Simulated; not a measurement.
## V(110) / 4 layers Cr(110) / V(110): conductance against the plane-wave cutoff

Wanted: the least effort in the plane-wave cutoff that serves for the transmission of V(110) / 4 layers Cr(110) / V(110).

Method: plane-wave DFT, PBE, PAW files; ballistic transport by layer matching (Landauer), zero bias.

### 1. The starting structure

The cell holds 12 atoms: 8 V and 4 Cr. Its edges and angles: a = 2.621 Å, b = 2.621 Å, c = 24.526 Å, α = 90.0°, β = 90.0°, γ = 109.5°. It derives from V and Cr. Regions: lead, 8 atoms (8 V); films, 4 atoms (4 Cr). The structure is stacked along c, and the current runs across the ab planes.

### 2. Rung 1

This rung of a ladder sets the plane-wave cutoff to 150 eV, coarser than advised. Energies from -0.27 to 0.27 eV in steps of 0.036 eV cover the slope of the Fermi function at 300 K, so the program can form a conductance.

input.yaml reads:

```yaml
crystal:
  lattice:
    - [1.513, -2.1397051199, 0.0]
    - [1.513, 2.1397051199, 0.0]
    - [0.0, 0.0, 24.5264386734]
  atoms:
    - { symbol: V, position: [0.0, 0.0, 0.0436203794] }
    - { symbol: V, position: [0.5, 0.5, 0.1308611382] }
    - { symbol: V, position: [0.0, 0.0, 0.2181018969] }
    - { symbol: V, position: [0.5, 0.5, 0.3053426557] }
    - { symbol: Cr, position: [0.0, 0.0, 0.3867222763] }
    - { symbol: Cr, position: [0.5, 0.5, 0.4622407588] }
    - { symbol: Cr, position: [0.0, 0.0, 0.5377592412] }
    - { symbol: Cr, position: [0.5, 0.5, 0.6132777237] }
    - { symbol: V, position: [0.0, 0.0, 0.6946573443] }
    - { symbol: V, position: [0.5, 0.5, 0.7818981031] }
    - { symbol: V, position: [0.0, 0.0, 0.8691388618] }
    - { symbol: V, position: [0.5, 0.5, 0.9563796206] }
kpoints:
  mp_grid: { grid: [13, 13, 1] }
hamiltonian:
  xc: pbe
scf:
  occupations: { method: fermi_dirac, width: 0.1 }
output:
  transmission:
    leads: [[0, 1]]
    kmesh: [20, 20]
    e_range: [-0.27, 0.27]
    de: 0.036
basis:
  ecutwfc: 150
```

Command:

```bash
$ dft run input.yaml --threads 4 --pin off --max-ram 8192MiB --backend cpu --events-out ev --progress --plain --runs-dir out
```

Numbers of over 12 decimals in the logs are rounded to 6 here.

The log of the run:

```text
Warning: basis.ecutwfc = 150 eV is below the records' recommended 420 eV, and the density's cutoff is lower with it unless basis.ecutrho_ratio is high enough to keep the records' density cutoff: compare with a run at a higher cutoff
Warning: basis.ecutrho_ratio 4 (ecutrho = 600 eV, dense FFT grid 12×12×100): the grid does not resolve the core-correction charge of V (measure 0.33 e/Å^2.5), Cr (0.32); warned from 0.08. The energy and each atom's force then go with where the atoms sit on the grid: [figures from the program's tests cut] If this deck is also warned that a cutoff or its ratio is below what is recommended, mend that before anything bel [...]
Engine: dft, aarch64-unknown-linux-gnu
Pseudopotentials: kind: paw
Pseudopotential: V, paw, valence charge 13, recommended cutoff 420 eV (normal), V.paw
Pseudopotential: Cr, paw, valence charge 14, recommended cutoff 420 eV (normal), Cr.paw
Functional definition: PBE
  parameter kappa = 0.804
  parameter beta = 0.066725
  exchange = pbe_x(kappa = kappa, mu = beta*pi^2/3)
  correlation = pbe_c(beta = beta)
Crystal: 12 atoms, lattice volume = 158.803 Å³
Basis set: ecut = 150 eV, 663 PW (Γ)
Bands: 96, of which v1, the nominal top of the filled ones, is band 80 counted from 1 (79 counted from 0)
Symmetry: 8 space group operations
Space group: Cmme (ITA 67), of the structure as read, at distance tolerance 5.4e-5 Å
k-points: 49 of 169
Non-local potential: V, projectors of the file, l = 0: 3, l = 1: 2, l = 2: 3, l = 3: 1
Non-local potential: Cr, projectors of the file, l = 0: 3, l = 1: 2, l = 2: 3, l = 3: 1
PAW form: soft (Blöchl's): semilocal exchange-correlation on the pseudo side does not see the compensation charge
PAW one-centre angular grid: V, 590 points (default); XC on 64 Gauss nodes
PAW one-centre angular grid: Cr, 590 points (default); XC on 64 Gauss nodes
Initial density: superposition of atomic densities (neutral atoms: chi_scale 0, normalization atom), corrected by the library's trained network
Initial wavefunctions: pseudopotential atomic-orbital guess
Functional: x = pbe(κ = 0.804, μ = 0.219515), c = pbe(β = 0.066725)
SCF iter   1: F=—  HF=-36523.625553 eV  |F-HF|=—  |Δ(HF+E_count)|=         —  Δρ=4.09e-1  dr2=3.48e2  ethr=1.77e-3  ⟨swp⟩=5.6  Hψ=15833  notcnv=0  defer=10
preconditioner: auto → Kerker (q_TF=auto, 2.732 Å⁻¹)  [metal: Δε(μ)=0.011 eV  Ē_g=4.621 eV  σ=0.100 eV  W_gap=0.03  n_scr=48 (ndim 8)  ℏωp=23.6 eV  f_vac=0.000  D(μ)=10.31/eV (n_scr^D=120)]
SCF iter   2: F=—  HF=-36451.363949 eV  |F-HF|=—  |Δ(HF+E_count)|=    7.23e1  Δρ=1.97e-1  dr2=1.01e2  ethr=1.77e-3  ⟨swp⟩=3.3  Hψ=12278  notcnv=0  defer=74
SCF iter   3: F=—  HF=-36435.007216 eV  |F-HF|=—  |Δ(HF+E_count)|=    1.64e1  Δρ=4.69e-2  dr2=2.19e1  ethr=1.77e-3  ⟨swp⟩=5.3  Hψ=13912  notcnv=0  defer=27
SCF iter   4: F=—  HF=-36434.976997 eV  |F-HF|=—  |Δ(HF+E_count)|=   3.02e-2  Δρ=2.58e-2  dr2=4.60e0  ethr=1.77e-3  ⟨swp⟩=2.5  Hψ=5809  notcnv=0  defer=11
SCF iter   5: F=—  HF=-36434.751016 eV  |F-HF|=—  |Δ(HF+E_count)|=   2.26e-1  Δρ=4.29e-3  dr2=4.49e-1  ethr=1.77e-3  ⟨swp⟩=3.3  Hψ=6350  notcnv=0  defer=9
SCF iter   6: F=—  HF=-36434.753418 eV  |F-HF|=—  |Δ(HF+E_count)|=   2.40e-3  Δρ=2.25e-3  dr2=6.97e-2  ethr=2.81e-4  ⟨swp⟩=1.3  Hψ=5202  notcnv=0  defer=7
SCF iter   7: F=—  HF=-36434.752783 eV  |F-HF|=—  |Δ(HF+E_count)|=   6.36e-4  Δρ=6.15e-4  dr2=5.10e-3  ethr=4.36e-5  ⟨swp⟩=1.1  Hψ=4928  notcnv=0  defer=7
SCF iter   8: F=—  HF=-36434.752734 eV  |F-HF|=—  |Δ(HF+E_count)|=   4.92e-5  Δρ=5.83e-5  dr2=4.24e-5  ethr=3.18e-6  ⟨swp⟩=1.1  Hψ=4762  notcnv=0  defer=7
SCF iter   9: F=—  HF=-36434.752695 eV  |F-HF|=—  |Δ(HF+E_count)|=   3.81e-5  Δρ=1.28e-5  dr2=3.20e-6  ethr=2.65e-8  ⟨swp⟩=1.9  Hψ=5197  notcnv=0  defer=7
SCF iter  10: F=—  HF=-36434.752695 eV  |F-HF|=—  |Δ(HF+E_count)|=   3.97e-8  Δρ=3.99e-6  dr2=3.25e-7  ethr=2.00e-9  ⟨swp⟩=1.5  Hψ=4934  notcnv=0  defer=7
SCF iter  11: F=-36434.752695 eV  HF=-36434.752695 eV  |F-HF|=3.51e-9  |Δ(HF+E_count)|=  1.67e-10  Δρ=8.77e-7  dr2=4.05e-9  ethr=6.25e-11  ⟨swp⟩=6.9  Hψ=11883  notcnv=0
SCF 1 converged in 11 iterations: F = -36434.752695 eV  dr2 = 4.05e-9
  greatest PAW one-centre occupation: 1.156 electrons in one spin orbital (limit 2), on the V atom at site 8 (counted from 0), in its partial waves of l = 1
transmission: 396 of 3885 steps passed
transmission: 781 of 3885 steps passed
[...]
transmission: 3885 of 3885 steps passed
SCF converged after 11 iterations
Free energy (F): -36434.752695 eV
Harris-Foulkes:  -36434.752695 eV  (|F-HF|=3.51e-9)
Internal energy: -36434.329959 eV  (E = F + TS)
E sigma→0 (E₀):  -36434.541327 eV
Entropy (-TS):   -0.422736 eV (-35.228 meV/atom)
Fermi energy:    16.669440 eV
--- Per-component energies (eV) ---
  E_band       = -2324.077883
  E_kinetic    = 4423.937556
  E_local      = -14808.111036  (includes V_loc(G=0)·N_el)
  E_nonlocal   = -82.986577
  E_hartree    = 6487.130038
  E_xc         = -1664.589790
  E_vxc        = -2119.925987  (∫ρ·V_xc dr)
  E_paw        = -13638.536732  (= ΣΔE_a)
  E_vpaw       = -2711.462217  (= ΣTr[D̂ρ^β])
  E_aug_tail   = 0.209045  (compensation charges beyond the density's cutoff)
  E_ewald      = -17151.382464
  E_smearing   = -0.422736  (= −TS)
  E_closure    = -0.000000  (closes the sum)
  Σ components = -36434.752695   (vs F -36434.752695, Δ=0.00e0)
--- Band table (eV; the first three rows and the last of 49) ---
  k-point 0: bands = [... 76 lower, 16.3019, 16.4465, 16.4699, 16.4926, 16.5220, 16.6215, 16.6361, 16.8861, ... 12 higher]
  k-point 1: bands = [... 76 lower, 16.1734, 16.2246, 16.3093, 16.3705, 16.4186, 16.5787, 16.5877, 16.7172, ... 12 higher]
  k-point 2: bands = [... 76 lower, 15.9027, 15.9307, 16.0463, 16.0535, 16.4002, 16.6185, 16.6931, 16.7752, ... 12 higher]
  k-point 48: bands = [... 76 lower, 17.2489, 17.2884, 17.7514, 17.7907, 18.4007, 18.7171, 18.7242, 18.8760, ... 12 higher]
--- Transmission ---
  basis      : 19 plane waves across, 35 finite elements along
  points     : 111, standing for a mesh of 20 x 20
  filling    : by the input's occupations and mesh, since the crystals that have channels conduct as metals do. If one of these is a semiconductor, that mesh has misplaced its level
  energies   : 16 from -0.270000 to 0.270000 eV about the Fermi level, 0.036000 eV apart; the leads are filled to 0.000000 eV, and channels, transmission and decay are at 0.018000 eV
  crystal 0  : V1, at the sites [0, 1], period 2.1397 Å, over 17.12 Å; its Hamiltonian steps by up to 8.5 meV
    offset         : up to 0.0000 Å between an atom of the period and one for which it stands
    filled         : the energies don't show the level at which it is neutral, so that its conductances can be far off (widen output.transmission.e_range or lay more layers, and without a second SCF fill by fermi_dirac at their temperature on more k-points)
    channels       : 8.075000e-1 a spin
    conductance    : 9.8036e14 S/m² at 300 K; may be off by some 0.0 % by where its bands' edges are placed, 9.8 % from the k-mesh
    slowest decay  : 0.0546 /Å at (0.5000, 0.4500)
  junction   : crystal 0 to crystal 0, 0.70 to 23.08 Å
    transmission   : 4.522344e-1 a spin
    conductance    : 5.4537e14 S/m² at 300 K (5.2379e14 on every other point, 5.4681e14 on every other energy)
    error estimate : 0.3 % from the energy spacing and 0.0 % from band edges of the leads and from resonances (wavevectors taken as independent; lower de), 14.4 % from the k-mesh, 2.5 % from the steps of its leads' Hamiltonians or their offsets (lay more layers)
    resistance     : 8.1348e-4 Ω µm² beyond half of each lead's own
```

It took 14 s on 4 threads of Arm Neoverse V2, shared host; peak memory 0.52 GiB.

The run finished; it serves as a test, and its numbers are not taken as the result.

### 3. Rung 2

This rung of a ladder sets the plane-wave cutoff to 200 eV, coarser than advised.

Edit input.yaml of step 2 so:

```diff
@@ -31,2 +31,2 @@
 basis:
-  ecutwfc: 150
+  ecutwfc: 200
```

The log of the run:

```text
[...]
Crystal: 12 atoms, lattice volume = 158.803 Å³
Basis set: ecut = 200 eV, 995 PW (Γ)
Bands: 96, of which v1, the nominal top of the filled ones, is band 80 counted from 1 (79 counted from 0)
Symmetry: 8 space group operations
[...]
k-points: 49 of 169
[...]
SCF iter   1: F=—  HF=-36732.834916 eV  |F-HF|=—  |Δ(HF+E_count)|=         —  Δρ=1.57e-1  dr2=9.83e1  ethr=1.77e-3  ⟨swp⟩=5.0  Hψ=15457  notcnv=0
[...]
SCF iter  11: F=-36719.513949 eV  HF=-36719.513949 eV  |F-HF|=9.88e-9  |Δ(HF+E_count)|=   1.37e-9  Δρ=1.84e-6  dr2=1.11e-8  ethr=6.25e-11  ⟨swp⟩=4.6  Hψ=11471  notcnv=0
SCF 1 converged in 11 iterations: F = -36719.513949 eV  dr2 = 1.11e-8
[...]
transmission: 385 of 3774 steps passed
transmission: 759 of 3774 steps passed
[...]
transmission: 3774 of 3774 steps passed
SCF converged after 11 iterations
Free energy (F): -36719.513949 eV
[...]
Internal energy: -36718.970092 eV  (E = F + TS)
E sigma→0 (E₀):  -36719.242021 eV
Entropy (-TS):   -0.543857 eV (-45.321 meV/atom)
Fermi energy:    16.603523 eV
[...]
--- Band table (eV; the first three rows and the last of 49) ---
  k-point 0: bands = [... 76 lower, 16.7684, 16.8066, 16.8813, 16.9167, 16.9229, 16.9258, 17.0003, 17.0542, ... 12 higher]
  k-point 1: bands = [... 76 lower, 16.6253, 16.7553, 16.7929, 16.9133, 16.9457, 17.0050, 17.0980, 17.1518, ... 12 higher]
  k-point 2: bands = [... 76 lower, 16.4406, 16.6179, 16.6357, 16.6655, 16.7559, 16.8071, 16.9631, 16.9746, ... 12 higher]
  k-point 48: bands = [... 76 lower, 16.8857, 17.0545, 17.2570, 17.3516, 17.4325, 17.6272, 17.8553, 17.9169, ... 12 higher]
--- Transmission ---
  basis      : 27 plane waves across, 34 finite elements along
  points     : 111, standing for a mesh of 20 x 20
[...]
channels       : 1.040000e0 a spin
[...]
slowest decay  : 0.0397 /Å at (-0.1000, 0.1000)
  junction   : crystal 0 to crystal 0, 0.70 to 23.08 Å
    transmission   : 4.450082e-1 a spin
[...]
resistance     : 1.0514e-3 Ω µm² beyond half of each lead's own
```

The job ended after 19 s (4 threads; peak memory 0.59 GiB; 65 s of CPU time).

The run finished; it serves as a test, and its numbers are not taken as the result.

### 4. Rung 3

This rung of a ladder sets the plane-wave cutoff to 250 eV, coarser than advised.

Edit input.yaml of step 3 so:

```diff
@@ -31,2 +31,2 @@
 basis:
-  ecutwfc: 200
+  ecutwfc: 250
```

The log of the run:

```text
[...]
Crystal: 12 atoms, lattice volume = 158.803 Å³
Basis set: ecut = 250 eV, 1461 PW (Γ)
Bands: 96, of which v1, the nominal top of the filled ones, is band 80 counted from 1 (79 counted from 0)
Symmetry: 8 space group operations
[...]
k-points: 49 of 169
[...]
SCF iter   1: F=—  HF=-36794.580675 eV  |F-HF|=—  |Δ(HF+E_count)|=         —  Δρ=5.07e-2  dr2=5.83e1  ethr=1.77e-3  ⟨swp⟩=5.2  Hψ=15704  notcnv=0
[...]
SCF iter   9: F=-36793.215902 eV  HF=-36793.215902 eV  |F-HF|=5.10e-9  |Δ(HF+E_count)|=   1.07e-8  Δρ=1.99e-6  dr2=7.40e-9  ethr=6.25e-11  ⟨swp⟩=5.7  Hψ=11755  notcnv=0
SCF 1 converged in 9 iterations: F = -36793.215902 eV  dr2 = 7.40e-9
[...]
transmission: 396 of 3885 steps passed
transmission: 781 of 3885 steps passed
[...]
transmission: 3885 of 3885 steps passed
SCF converged after 9 iterations
Free energy (F): -36793.215902 eV
[...]
Internal energy: -36792.696165 eV  (E = F + TS)
E sigma→0 (E₀):  -36792.956033 eV
Entropy (-TS):   -0.519737 eV (-43.311 meV/atom)
Fermi energy:    16.669831 eV
[...]
--- Band table (eV; the first three rows and the last of 49) ---
  k-point 0: bands = [... 76 lower, 16.7162, 16.7395, 16.7891, 16.8335, 16.8375, 16.8627, 16.9023, 16.9132, ... 12 higher]
  k-point 1: bands = [... 76 lower, 16.5857, 16.6581, 16.6888, 16.7004, 16.7738, 16.8066, 16.9541, 16.9836, ... 12 higher]
  k-point 2: bands = [... 76 lower, 16.4736, 16.5256, 16.5695, 16.6990, 16.7326, 16.7634, 16.8257, 16.8953, ... 12 higher]
  k-point 48: bands = [... 76 lower, 17.0006, 17.0282, 17.6131, 17.6194, 17.9248, 18.1687, 18.2015, 18.2724, ... 12 higher]
--- Transmission ---
  basis      : 35 plane waves across, 35 finite elements along
  points     : 111, standing for a mesh of 20 x 20
[...]
filled         : 176.0 meV over the level at which it is neutral
    channels       : 1.442500e0 a spin
[...]
slowest decay  : 0.0122 /Å at (-0.3500, 0.0500)
  junction   : crystal 0 to crystal 0, 0.70 to 23.08 Å
    transmission   : 6.641419e-1 a spin
[...]
resistance     : 6.5785e-4 Ω µm² beyond half of each lead's own
```

Elapsed: 25 s, on 4 threads; peak memory 0.66 GiB; 87 s of CPU time.

The run finished; it serves as a test, and its numbers are not taken as the result.

### 5. Rung 4

This rung of a ladder sets the plane-wave cutoff to 300 eV, coarser than advised.

Edit input.yaml of step 4 so:

```diff
@@ -31,2 +31,2 @@
 basis:
-  ecutwfc: 250
+  ecutwfc: 300
```

The log of the run:

```text
[...]
Crystal: 12 atoms, lattice volume = 158.803 Å³
Basis set: ecut = 300 eV, 1883 PW (Γ)
Bands: 96, of which v1, the nominal top of the filled ones, is band 80 counted from 1 (79 counted from 0)
Symmetry: 8 space group operations
[...]
k-points: 49 of 169
[...]
SCF iter   1: F=—  HF=-36808.250259 eV  |F-HF|=—  |Δ(HF+E_count)|=         —  Δρ=2.82e-2  dr2=4.70e1  ethr=1.77e-3  ⟨swp⟩=5.2  Hψ=15970  notcnv=0
[...]
SCF iter   9: F=-36807.989533 eV  HF=-36807.989533 eV  |F-HF|=1.33e-8  |Δ(HF+E_count)|=   4.50e-9  Δρ=1.78e-6  dr2=1.48e-8  ethr=6.25e-11  ⟨swp⟩=5.2  Hψ=11110  notcnv=0
SCF 1 converged in 9 iterations: F = -36807.989533 eV  dr2 = 1.48e-8
[...]
transmission: 348 of 3441 steps passed
transmission: 689 of 3441 steps passed
[...]
transmission: 3441 of 3441 steps passed
SCF converged after 9 iterations
Free energy (F): -36807.989533 eV
[...]
Internal energy: -36807.484166 eV  (E = F + TS)
E sigma→0 (E₀):  -36807.736850 eV
Entropy (-TS):   -0.505367 eV (-42.114 meV/atom)
Fermi energy:    16.736266 eV
[...]
--- Band table (eV; the first three rows and the last of 49) ---
  k-point 0: bands = [... 76 lower, 16.7946, 16.9014, 16.9321, 16.9573, 17.0142, 17.0775, 17.1004, 17.1209, ... 12 higher]
  k-point 1: bands = [... 76 lower, 16.6675, 16.8018, 16.8651, 16.8961, 16.9895, 17.0339, 17.1671, 17.2221, ... 12 higher]
  k-point 2: bands = [... 76 lower, 16.5325, 16.6888, 16.7225, 16.7363, 16.7669, 16.8463, 16.9336, 16.9878, ... 12 higher]
  k-point 48: bands = [... 76 lower, 17.0812, 17.1644, 17.6504, 17.6535, 17.8887, 18.1898, 18.2302, 18.3498, ... 12 higher]
--- Transmission ---
  basis      : 43 plane waves across, 31 finite elements along
  points     : 111, standing for a mesh of 20 x 20
[...]
filled         : 41.6 meV over the level at which it is neutral
    channels       : 1.552500e0 a spin
[...]
slowest decay  : 0.0644 /Å at (-0.3500, 0.1500)
  junction   : crystal 0 to crystal 0, 0.70 to 23.08 Å
    transmission   : 7.379201e-1 a spin
[...]
resistance     : 5.9637e-4 Ω µm² beyond half of each lead's own
```

Wall time 30 s (4 threads); peak memory 0.74 GiB; 1.8 min of CPU time.

The run finished; it serves as a test, and its numbers are not taken as the result.

### 6. Rung 5

This rung of a ladder sets the plane-wave cutoff to 360 eV, coarser than advised.

Edit input.yaml of step 5 so:

```diff
@@ -31,2 +31,2 @@
 basis:
-  ecutwfc: 300
+  ecutwfc: 360
```

The log of the run:

```text
[...]
Crystal: 12 atoms, lattice volume = 158.803 Å³
Basis set: ecut = 360 eV, 2421 PW (Γ)
Bands: 96, of which v1, the nominal top of the filled ones, is band 80 counted from 1 (79 counted from 0)
Symmetry: 8 space group operations
[...]
k-points: 49 of 169
[...]
SCF iter   1: F=—  HF=-36810.401264 eV  |F-HF|=—  |Δ(HF+E_count)|=         —  Δρ=2.57e-2  dr2=4.31e1  ethr=1.77e-3  ⟨swp⟩=5.3  Hψ=16091  notcnv=0
[...]
SCF iter   9: F=-36810.207321 eV  HF=-36810.207321 eV  |F-HF|=1.30e-8  |Δ(HF+E_count)|=   4.67e-9  Δρ=1.57e-6  dr2=1.34e-8  ethr=6.25e-11  ⟨swp⟩=1.0  Hψ=9653  notcnv=0
SCF 1 converged in 9 iterations: F = -36810.207321 eV  dr2 = 1.34e-8
[...]
transmission: 322 of 3219 steps passed
transmission: 645 of 3219 steps passed
[...]
transmission: 3219 of 3219 steps passed
SCF converged after 9 iterations
Free energy (F): -36810.207321 eV
[...]
Internal energy: -36809.699901 eV  (E = F + TS)
E sigma→0 (E₀):  -36809.953611 eV
Entropy (-TS):   -0.507421 eV (-42.285 meV/atom)
Fermi energy:    16.761544 eV
[...]
--- Band table (eV; the first three rows and the last of 49) ---
  k-point 0: bands = [... 76 lower, 16.8324, 16.9380, 16.9534, 16.9894, 17.0489, 17.1162, 17.1355, 17.1603, ... 12 higher]
  k-point 1: bands = [... 76 lower, 16.6879, 16.8346, 16.8956, 16.9282, 17.0223, 17.0698, 17.1965, 17.2503, ... 12 higher]
  k-point 2: bands = [... 76 lower, 16.5679, 16.7064, 16.7491, 16.7620, 16.7943, 16.8814, 16.9672, 17.0155, ... 12 higher]
  k-point 48: bands = [... 76 lower, 17.1058, 17.1864, 17.6774, 17.6794, 17.8630, 18.2101, 18.2657, 18.3593, ... 12 higher]
--- Transmission ---
  basis      : 47 plane waves across, 29 finite elements along
  points     : 111, standing for a mesh of 20 x 20
[...]
filled         : 20.5 meV over the level at which it is neutral
    channels       : 1.597500e0 a spin
[...]
slowest decay  : 0.0685 /Å at (-0.2500, 0.1000)
  junction   : crystal 0 to crystal 0, 0.70 to 23.08 Å
    transmission   : 7.556592e-1 a spin
[...]
resistance     : 5.8747e-4 Ω µm² beyond half of each lead's own
```

It took 42 s on 4 threads; peak memory 0.86 GiB; 2.6 min of CPU time.

The run finished; it serves as a test, and its numbers are not taken as the result.

(Part 1 of 2 ends here.)

[Logs are printed without paths, hosts, clocks, repeated set-up lines and the standing remarks that a program may print on its own settings, such as how far it seeks lower states.]

[Hosts, paths, dates, database ids (printed as entryN), source tags and the programs' standing remarks are cut or masked in the printed files.]
